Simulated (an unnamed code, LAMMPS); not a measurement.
# Cu22Zr78 (at. %) with crystalline order left by the classical run (65 atoms): cost and accuracy of settings

One fixed geometry of Cu22Zr78 (at. %) with crystalline order left by the classical run (65 atoms) is solved on a ladder of settings. A setting counts as converged where the r.m.s. difference of forces stays under 1 % of the r.m.s. force.

Program: the unnamed code. Level of theory: Kohn-Sham DFT, PBE, PAW (set soft_2), plane waves. Results are calculated unless marked as measured.

## (1) The structure

The cell holds 65 atoms: 14 Cu and 51 Zr. Cell: a = 11.120 Å, b = 11.120 Å, c = 11.120 Å, α = 90.0°, β = 90.0°, γ = 90.0°. 65 atoms (14 Cu, 51 Zr) placed at random at 6.15 g/cm³, melted at 2200 K for 10 ps at fixed volume with the Finnis-Sinclair Cu-Zr potential (Mendelev, file CuZr_mm.eam.fs of the LAMMPS distribution). Quenched from 2200 K to 300 K at 3 K/ps and zero pressure, held 5 ps, then minimised at fixed cell.

What the set-up can't give: The quench rate of 3 K/ps is orders of magnitude faster than experiment, which tends to freeze in extra defects. The network of bonds at the start is that of the classical potential that made the cell, and needn't be the one that DFT or experiment would give.

## (2) Making the structure

A classical potential supplies the starting structure, since it reaches far longer times than DFT.

This step: classical MD, Finnis-Sinclair Cu-Zr potential (Mendelev, file CuZr_mm.eam.fs of the LAMMPS distribution) (LAMMPS 22 Jul 2025 - Update 4).

in.lmp reads:

```
# melt-quench of Cu14Zr51
units metal
atom_style atomic
boundary p p p
region box block 0 11.4380 0 11.4380 0 11.4380
create_box 2 box
mass 1 63.5460   # Cu
mass 2 91.2240   # Zr
create_atoms 1 random 14 325007 NULL overlap 2.05 maxtry 2000
create_atoms 2 random 51 325014 NULL overlap 2.05 maxtry 2000
pair_style eam/fs
pair_coeff * * CuZr_mm.eam.fs Cu Zr
neigh_modify delay 0 every 1 check yes
thermo_style custom step time temp pe press density
thermo_modify norm yes
timestep 0.002
thermo 100
min_style cg
minimize 1e-4 1e-4 200 2000
reset_timestep 0
velocity all create 2200 325008 mom yes dist gaussian
fix lim all nve/limit 0.05
fix lan all langevin 2200 2200 0.2 325009 zero yes
thermo 500
run 1000 post no
unfix lim
unfix lan
thermo 833
fix md all nvt temp 2200 2200 0.2
run 5000 post no
unfix md
thermo 31666
fix md all npt temp 2200 300 0.2 iso 0 0 2
run 316667 post no
unfix md
thermo 1250
fix md all npt temp 300 300 0.2 iso 0 0 2
run 2500 post no
unfix md
thermo 100
min_style cg
minimize 0 1e-3 2000 20000
write_dump all custom glass.dump id type xs ys zs modify sort id
```

The run is started by

```
$ lmp -in in.lmp -log none -nocite
```

Numbers of over 12 decimals in the logs are rounded to 6 here.

The program printed:

```text
LAMMPS (22 Jul 2025 - Update 4)
Created orthogonal box = (0 0 0) to (11.438 11.438 11.438)
Created 14 atoms
Created 51 atoms
   Step          Time           Temp          PotEng         Press         Density
         0   0              0             -3.9490569      225430.91      6.1499365
        51   0.102          0             -5.6099481     -52211.332      6.1499365
Minimization stats:
  Stopping criterion = energy tolerance
  Energy initial, next-to-last, final =
     -3.94905689970647  -5.60946144026452    -5.609948120403
  Force two-norm initial, final = 81.272799 0.43868317
  Iterations, force evaluations = 51 54
   Step          Time           Temp          PotEng         Press         Density
         0   0              2200          -5.6099481     -39220.525      6.1499365
       500   1              1678.3526     -5.3106129     -16880.26       6.1499365
      1000   2              2161.5004     -5.3081325     -2028.2427      6.1499365
   Step          Time           Temp          PotEng         Press         Density
      1000   2              2161.5004     -5.3081325     -2028.2427      6.1499365
      1666   3.332          2250.2212     -5.3381023     -7144.7658      6.1499365
      2499   4.998          2397.3333     -5.277704      -11094.616      6.1499365
      3332   6.664          2378.154      -5.2108459      619.10809      6.1499365
      4165   8.33           2382.5695     -5.2720999     -3951.3203      6.1499365
      4998   9.996          2633.882      -5.2704389     -4706.2854      6.1499365
      5831   11.662         1951.7754     -5.3192793     -13528.434      6.1499365
[... 1 line left out ...]
   Step          Time           Temp          PotEng         Press         Density
[... 12 lines left out ...]
   Step          Time           Temp          PotEng         Press         Density
[... 3 lines left out ...]
    325167   650.334        314.08263     -5.6760334      4350.2886      6.6930667
   Step          Time           Temp          PotEng         Press         Density
    325167   650.334        314.08263     -5.6760334      4350.2886      6.6930667
    325200   650.4          314.08263     -5.7205354      4286.9598      6.6930667
    325225   650.45         314.08263     -5.7205438      4384.2088      6.6930667
Minimization stats:
  Stopping criterion = force tolerance
  Energy initial, next-to-last, final =
     -5.67603336150208  -5.72054377251955  -5.72054377431606
  Force two-norm initial, final = 5.9005004 0.00091150828
  Iterations, force evaluations = 58 114
```

## (3) Plane-wave single point

This run is the reference for what follows, at a cutoff of 420 eV.

input.yaml reads:

```yaml
crystal:
  lattice:
    - [11.11984, 0.0, 0.0]
    - [0.0, 11.11984, 0.0]
    - [0.0, 0.0, 11.11984]
  atoms:
    - { symbol: Cu, position: [0.40955, 0.55673, 0.48118] }
    - { symbol: Cu, position: [0.96296, 0.06259, 0.57461] }
    - { symbol: Cu, position: [0.74076, 0.87494, 0.00127] }
    - { symbol: Cu, position: [0.30372, 0.15303, 0.77081] }
    - { symbol: Cu, position: [0.2942, 0.90544, 0.46856] }
    - { symbol: Cu, position: [0.79368, 0.71954, 0.7165] }
    - { symbol: Cu, position: [0.63779, 0.87101, 0.6494] }
    - { symbol: Cu, position: [0.00536, 0.765, 0.67334] }
    - { symbol: Cu, position: [0.72532, 0.69361, 0.33434] }
    - { symbol: Cu, position: [0.07595, 0.96054, 0.94418] }
    - { symbol: Cu, position: [0.21409, 0.2222, 0.2626] }
    - { symbol: Cu, position: [0.45115, 0.21942, 0.91859] }
    - { symbol: Cu, position: [0.08182, 0.63088, 0.31559] }
    - { symbol: Cu, position: [0.86567, 0.39422, 0.95756] }
    - { symbol: Zr, position: [0.51276, 0.29822, 0.68343] }
    - { symbol: Zr, position: [0.58359, 0.72861, 0.86118] }
    - { symbol: Zr, position: [0.61795, 0.63587, 0.55127] }
    - { symbol: Zr, position: [0.67697, 0.38257, 0.47052] }
    - { symbol: Zr, position: [0.5828, 0.1585, 0.34135] }
    - { symbol: Zr, position: [0.87504, 0.08165, 0.04214] }
    - { symbol: Zr, position: [0.85772, 0.96791, 0.77542] }
    - { symbol: Zr, position: [0.74826, 0.5961, 0.04964] }
    - { symbol: Zr, position: [0.56009, 0.79407, 0.15308] }
    - { symbol: Zr, position: [0.17335, 0.13192, 0.48171] }
    - { symbol: Zr, position: [0.05141, 0.55454, 0.06437] }
    - { symbol: Zr, position: [0.18636, 0.61942, 0.56141] }
    - { symbol: Zr, position: [0.38358, 0.62827, 0.03237] }
    - { symbol: Zr, position: [0.55089, 0.8742, 0.41608] }
    - { symbol: Zr, position: [0.58076, 0.06277, 0.06734] }
    - { symbol: Zr, position: [0.39447, 0.79753, 0.65964] }
    - { symbol: Zr, position: [0.42846, 0.28296, 0.15542] }
    - { symbol: Zr, position: [0.35618, 0.00233, 0.24432] }
    - { symbol: Zr, position: [0.72888, 0.22519, 0.85058] }
    - { symbol: Zr, position: [0.5559, 0.52113, 0.26048] }
    - { symbol: Zr, position: [0.33063, 0.71735, 0.31581] }
    - { symbol: Zr, position: [0.07319, 0.84937, 0.43661] }
    - { symbol: Zr, position: [0.72472, 0.29722, 0.14593] }
    - { symbol: Zr, position: [0.17136, 0.79664, 0.1127] }
    - { symbol: Zr, position: [0.25171, 0.39518, 0.92786] }
    - { symbol: Zr, position: [0.82646, 0.86021, 0.49761] }
    - { symbol: Zr, position: [0.0272, 0.29731, 0.12168] }
    - { symbol: Zr, position: [0.19887, 0.68998, 0.83909] }
    - { symbol: Zr, position: [0.55413, 0.43289, 0.96268] }
    - { symbol: Zr, position: [0.42938, 0.07042, 0.56773] }
    - { symbol: Zr, position: [0.75736, 0.97959, 0.26239] }
    - { symbol: Zr, position: [0.35351, 0.90863, 0.94392] }
    - { symbol: Zr, position: [0.41783, 0.5381, 0.73983] }
    - { symbol: Zr, position: [0.25994, 0.47424, 0.22071] }
    - { symbol: Zr, position: [0.71001, 0.1108, 0.57312] }
    - { symbol: Zr, position: [0.89127, 0.19672, 0.35975] }
    - { symbol: Zr, position: [0.0647, 0.01918, 0.22442] }
    - { symbol: Zr, position: [0.90561, 0.78005, 0.19704] }
    - { symbol: Zr, position: [0.16282, 0.9578, 0.70765] }
    - { symbol: Zr, position: [0.03426, 0.20232, 0.8344] }
    - { symbol: Zr, position: [0.00884, 0.50388, 0.7817] }
    - { symbol: Zr, position: [0.90752, 0.30924, 0.61645] }
    - { symbol: Zr, position: [0.55464, 0.01967, 0.80703] }
    - { symbol: Zr, position: [0.86506, 0.48848, 0.27198] }
    - { symbol: Zr, position: [0.21219, 0.34957, 0.65424] }
    - { symbol: Zr, position: [0.90298, 0.58399, 0.52229] }
    - { symbol: Zr, position: [0.23498, 0.13516, 0.01944] }
    - { symbol: Zr, position: [0.38597, 0.32977, 0.43231] }
    - { symbol: Zr, position: [0.72712, 0.48455, 0.75765] }
    - { symbol: Zr, position: [0.08628, 0.39132, 0.40849] }
    - { symbol: Zr, position: [0.93862, 0.75266, 0.91878] }
kpoints:
  mp_grid: { grid: [2, 2, 2] }
hamiltonian:
  xc: pbe
scf:
  occupations: { method: cold, width: 0.15 }
output:
  forces: true
  stress: true
  populations: intrinsic
  dos:
    method: { smearing: { sigma: 0.15 } }
    de: 0.1
    projected: { site_lists: { Cu: [Cu], Zr: [Zr] } }
  eigenvalues: true
  write_density: true
  write_potential: true
  volumetric_format: npy
```

The run is started by

```
$ dft run input.yaml --threads 4 --pin off --max-ram 8192MiB --backend cpu --events-out ev --progress --plain --runs-dir out
```

The program printed:

```text
Engine: dft, x86_64-unknown-linux-gnu
Pseudopotentials: kind: paw
Pseudopotential: Cu, paw, valence charge 19, recommended cutoff 420 eV (normal), Cu.paw
Pseudopotential: Zr, paw, valence charge 12, recommended cutoff 420 eV (normal), Zr.paw
[... 5 lines on functional and potentials left out ...]
Crystal: 65 atoms, lattice volume = 1374.978 Å³
Basis set: ecut = 420 eV, 26961 PW (Γ), exchange–correlation on 150×150×150 points (8 copies of the dense FFT grid, shifted against one another)
Bands: 527, of which v1, the nominal top of the filled ones, is band 439 counted from 1 (438 counted from 0)
Symmetry: 1 space group operations
Space group: P1 (ITA 1), of the structure as read, at distance tolerance 1.1e-4 Å
k-points: 8
[... 5 lines on functional and potentials left out ...]
Initial density: superposition of atomic densities (neutral atoms: chi_scale 0, normalization atom), corrected by the library's trained network
Initial wavefunctions: pseudopotential atomic-orbital guess
Functional: x = pbe(κ = 0.804, μ = 0.219515), c = pbe(β = 0.066725)
SCF iter   1: F=—  HF=-306125.569168 eV  |F-HF|=—  |Δ(HF+E_count)|=         —  Δρ=6.21e-3  dr2=2.06e0  ethr=1.77e-3  ⟨swp⟩=5.4  Hψ=13689  notcnv=0
preconditioner: auto → Kerker (q_TF=auto, 2.532 Å⁻¹)  [metal: Δε(μ)=0.004 eV  Ē_g=3.500 eV  σ=0.150 eV  W_gap=0.02  n_scr=388 (ndim 8)  ℏωp=18.9 eV  f_vac=0.000  D(μ)=85.06/eV (n_scr^D=894)]
SCF iter   2: F=—  HF=-306125.532659 eV  |F-HF|=—  |Δ(HF+E_count)|=   3.65e-2  S|Δr|=    0.00e0  Δρ=3.06e-3  dr2=4.16e-1  ethr=2.34e-4  ⟨swp⟩=1.0  Hψ=4856  notcnv=0
SCF iter   3: F=—  HF=-306125.508337 eV  |F-HF|=—  |Δ(HF+E_count)|=   2.43e-2  S|Δr|=    0.00e0  Δρ=2.02e-3  dr2=4.71e-2  ethr=4.73e-5  ⟨swp⟩=2.0  Hψ=5088  notcnv=0
SCF iter   4: F=—  HF=-306125.501458 eV  |F-HF|=—  |Δ(HF+E_count)|=   6.88e-3  S|Δr|=    0.00e0  Δρ=6.35e-4  dr2=7.12e-3  ethr=5.37e-6  ⟨swp⟩=2.1  Hψ=7072  notcnv=0
SCF iter   5: F=—  HF=-306125.500651 eV  |F-HF|=—  |Δ(HF+E_count)|=   8.07e-4  S|Δr|=    0.00e0  Δρ=2.01e-4  dr2=7.86e-4  ethr=8.10e-7  ⟨swp⟩=2.0  Hψ=7340  notcnv=0
SCF iter   6: F=—  HF=-306125.500578 eV  |F-HF|=—  |Δ(HF+E_count)|=   7.34e-5  S|Δr|=    0.00e0  Δρ=7.98e-5  dr2=6.89e-5  ethr=8.95e-8  ⟨swp⟩=2.0  Hψ=7216  notcnv=0
SCF iter   7: F=—  HF=-306125.496029 eV  |F-HF|=—  |Δ(HF+E_count)|=   4.55e-3  S|Δr|=    0.00e0  Δρ=6.22e-5  dr2=3.99e-5  ethr=7.84e-9  ⟨swp⟩=2.1  Hψ=7688  notcnv=0
SCF iter   8: F=—  HF=-306125.496022 eV  |F-HF|=—  |Δ(HF+E_count)|=   6.41e-6  S|Δr|=    0.00e0  Δρ=9.20e-6  dr2=1.42e-6  ethr=4.55e-9  ⟨swp⟩=2.0  Hψ=6857  notcnv=0
SCF iter   9: F=—  HF=-306125.496022 eV  |F-HF|=—  |Δ(HF+E_count)|=   1.39e-7  S|Δr|=    0.00e0  Δρ=4.21e-6  dr2=2.08e-7  ethr=1.62e-10  ⟨swp⟩=2.0  Hψ=7351  notcnv=0
SCF iter  10: F=—  HF=-306125.496022 eV  |F-HF|=—  |Δ(HF+E_count)|=   2.39e-8  S|Δr|=    0.00e0  Δρ=3.39e-6  dr2=1.20e-7  ethr=1.14e-11  ⟨swp⟩=12.0  Hψ=25178  notcnv=0
SCF iter  11: F=-306125.496022 eV  HF=-306125.496022 eV  |F-HF|=3.73e-9  |Δ(HF+E_count)|=   9.02e-9  S|Δr|=    0.00e0  Δρ=5.11e-7  dr2=6.38e-9  ethr=1.14e-11  ⟨swp⟩=7.0  Hψ=19977  notcnv=0
SCF 1 converged in 11 iterations: F = -306125.496022 eV  dr2 = 6.38e-9
  greatest PAW one-centre occupation: 1.000 electrons in one spin orbital (limit 2), on the Cu atom at site 13 (counted from 0), in its partial waves of l = 0
SCF converged after 11 iterations
Stability not checked: this state was not tested for a lower state beside it, because cold or Methfessel-Paxton smearing, or corrected tetrahedra, fill the levels in a way that the test cannot read (fill_not_monotonic; see scf.lower_state_search)
Free energy (F): -306125.496022 eV
Harris-Foulkes:  -306125.496022 eV  (|F-HF|=3.73e-9)
Internal energy: -306125.486546 eV  (E = F + TS)
E sigma→0 (E₀):  -306125.492863 eV
Entropy (-TS):   -0.009477 eV (-0.146 meV/atom)
Fermi energy:    13.931816 eV
Step filling:    the computed levels leave a gap of 0.0009 eV = 0.0 smearing widths at the electron count; against every level under it full and every level over it empty, smearing changes F+E_penalty+E_count by -1.341 meV and its σ→0 estimate by +1.818 meV
--- Per-component energies (eV) ---
  E_band       = -10804.272239
  E_kinetic    = 21147.211119
  E_local      = -111944.007315  (includes V_loc(G=0)·N_el)
  E_nonlocal   = 9477.829290
  E_hartree    = 46081.478108
  E_xc         = -9488.925113
  E_vxc        = -11342.567400  (∫ρ·V_xc dr)
  E_paw        = -173870.064331  (= ΣΔE_a)
  E_vpaw       = -10305.691778  (= ΣTr[D̂ρ^β])
  E_aug_tail   = 0.005169  (compensation charges beyond the density's cutoff)
  E_ewald      = -87529.013472
  E_smearing   = -0.009477  (= −TS)
  E_closure    = -0.000000  (closes the sum)
  Σ components = -306125.496022   (vs F -306125.496022, Δ=0.00e0)
--- Forces (eV/Å), atoms counted from 1 ---
  atom   1  Cu    -0.16425046    -0.07592638    -0.01826627
  atom   2  Cu    -0.01211028    -0.25949879     0.03807141
  atom   3  Cu    -0.04604637    -0.19439803     0.14293638
  atom   4  Cu    -0.22554991    -0.15811119    -0.03955837
  atom   5  Cu    -0.03930581    -0.18699757     0.09469481
  atom   6  Cu     0.02863161    -0.11937741     0.11442246
  atom   7  Cu     0.04666680    -0.01495467    -0.28651151
  atom   8  Cu     0.14007966    -0.33963686    -0.07573915
  atom   9  Cu    -0.24514934    -0.00840017    -0.27721396
  atom  10  Cu     0.02180217    -0.24846363    -0.32401189
  atom  11  Cu    -0.05470166     0.07307615    -0.03801630
  atom  12  Cu     0.09687282    -0.20829009    -0.27067892
  atom  13  Cu     0.03133924    -0.01011344     0.00055643
  atom  14  Cu    -0.07282270    -0.13017120     0.15260758
[...]
atom  64  Zr    -0.06112912     0.05755654     0.23899188
  atom  65  Zr     0.00639982     0.11840650    -0.25566882
  max |Σ_I F_I| component: 1.28e-5 eV/Å
--- Stress (GPa, compression-positive) ---
       -0.920918       0.355430       0.394160
        0.355430      -0.817740      -0.245859
        0.394160      -0.245859      -1.413801
  P = ⅓ Tr σ = -1.0508 GPa (-10.508 kbar)
--- Band table (eV; the first three rows and the last of 8) ---
  k-point 0: bands = ["-99.3700", "-99.2952", "-99.2505", "-99.2035", [... 511 levels ...], "16.0345", "16.0900", "16.1371", "16.1734", "16.2113", "16.2351", "16.2671", "16.3145", "16.3757", "16.3869", "16.4192", "16.4462"]
[...]
--- intrinsic populations: 65 sites ---
  site symbol       q [e]
     0     Cu     18.6159
     1     Cu     18.6321
     2     Cu     18.6148
[...]
64     Zr     12.2401
  spilling = 0.000000 (of n_electrons = 878.000000)
```

It took 2.4 min on 4 threads of AMD EPYC 9R45 (Zen 5), shared host; peak memory 5.9 GiB; 8.6 min of CPU time.

The program notes that it cut back its work space to fit the memory limit.

Numbers from this run:

* free energy: -306125.4960 eV
* free energy per atom: -4709.6230 eV/atom
* SCF cycles: 11
* pressure: -1.051 GPa
* r.m.s. force component: 0.2294 eV/Å
* longest force: 0.77 eV/Å
* Fermi energy: 13.93 eV
* levels partly filled by over 2 per cent: 104

The r.m.s. force component of 0.23 eV/Å and the pressure of -1.1 GPa set the scale for the differences below.

## (4) Γ point alone

Γ alone is the cheapest sampling; it is sound only if the cell is large enough.

input.yaml, the sections that differ from step 3:

```yaml
kpoints:
  mp_grid: { grid: [1, 1, 1] }
output:
  forces: true
  stress: true
  populations: true
  dos:
    method: { smearing: { sigma: 0.15 } }
    de: 0.1
    projected: { site_lists: { Cu: [Cu], Zr: [Zr] } }
  eigenvalues: true
# crystal, hamiltonian, scf: as in step 3
```

The program printed:

```text
[...]
Crystal: 65 atoms, lattice volume = 1374.978 Å³
Basis set: ecut = 420 eV, 26961 PW (Γ), exchange–correlation on 150×150×150 points (8 copies of the dense FFT grid, shifted against one another)
Bands: 527, of which v1, the nominal top of the filled ones, is band 439 counted from 1 (438 counted from 0)
Symmetry: 1 space group operations
[...]
k-points: 1
[...]
SCF iter   1: F=—  HF=-306125.244752 eV  |F-HF|=—  |Δ(HF+E_count)|=         —  Δρ=7.53e-3  dr2=2.78e0  ethr=1.77e-3  ⟨swp⟩=5.0  Hψ=1770  notcnv=0
[...]
SCF iter  11: F=-306125.137256 eV  HF=-306125.137256 eV  |F-HF|=1.14e-8  |Δ(HF+E_count)|=   1.11e-9  S|Δr|=    0.00e0  Δρ=8.93e-7  dr2=1.65e-8  ethr=1.14e-11  ⟨swp⟩=8.0  Hψ=1714  notcnv=0
SCF 1 converged in 11 iterations: F = -306125.137256 eV  dr2 = 1.65e-8
[...]
SCF converged after 11 iterations
[...]
Free energy (F): -306125.137256 eV
[...]
Internal energy: -306125.097640 eV  (E = F + TS)
E sigma→0 (E₀):  -306125.124051 eV
Entropy (-TS):   -0.039616 eV (-0.609 meV/atom)
Fermi energy:    13.934791 eV
[...]
--- Forces (eV/Å), atoms counted from 1 ---
  atom   1  Cu    -0.26313994     0.03239092     0.04140624
  atom   2  Cu     0.10226823    -0.25894939     0.05935211
  atom   3  Cu     0.03758244    -0.10410083     0.13987677
  atom   4  Cu    -0.24620625    -0.21292434     0.04793055
  atom   5  Cu     0.03705656    -0.22400606     0.09671479
  atom   6  Cu     0.07412091    -0.08273132     0.04648794
  atom   7  Cu    -0.06580093    -0.14130662    -0.29753506
  atom   8  Cu     0.18893432    -0.33107472     0.02345727
  atom   9  Cu    -0.35897859    -0.02093633    -0.36934750
  atom  10  Cu     0.01460782    -0.28445091    -0.26851064
  atom  11  Cu    -0.07436583     0.05680476     0.01430581
  atom  12  Cu     0.07780044    -0.20839888    -0.30087524
  atom  13  Cu    -0.10146064    -0.10535858     0.05365516
  atom  14  Cu    -0.04549417    -0.15986256     0.22012520
[...]
atom  64  Zr    -0.03502207     0.16233349     0.26919331
  atom  65  Zr    -0.12115257     0.12488386     0.01695367
  max |Σ_I F_I| component: 1.39e-5 eV/Å
--- Stress (GPa, compression-positive) ---
       -0.710695       0.325850       0.267349
        0.325850      -0.586321      -0.435843
        0.267349      -0.435843      -1.360921
  P = ⅓ Tr σ = -0.8860 GPa (-8.860 kbar)
--- Band table (eV) ---
[...]
--- Löwdin populations: 65 sites ---
  site symbol       q [e]
     0     Cu     18.5743
     1     Cu     18.6013
     2     Cu     18.5682
[...]
64     Zr     12.0976
  spilling = 0.007242 (of n_electrons = 878.000000)
```

Wall time 11 s (4 threads); peak memory 2.3 GiB; 41 s of CPU time.

Forces differ from the reference by 127 meV/Å r.m.s., 55 % of their size, far over a tolerance of 1 %; the energy by +5.5 meV/atom and the pressure by +0.16 GPa. The setting is coarser than the default on purpose.

(Part 1 of 3 ends here.)

[Logs are printed without paths, hosts, clocks, repeated set-up lines and the standing remarks that a program may print on its own settings, such as how far it seeks lower states.]

[Hosts, paths, dates, database ids (printed as entryN), source tags and the programs' standing remarks are cut or masked in the printed files.]
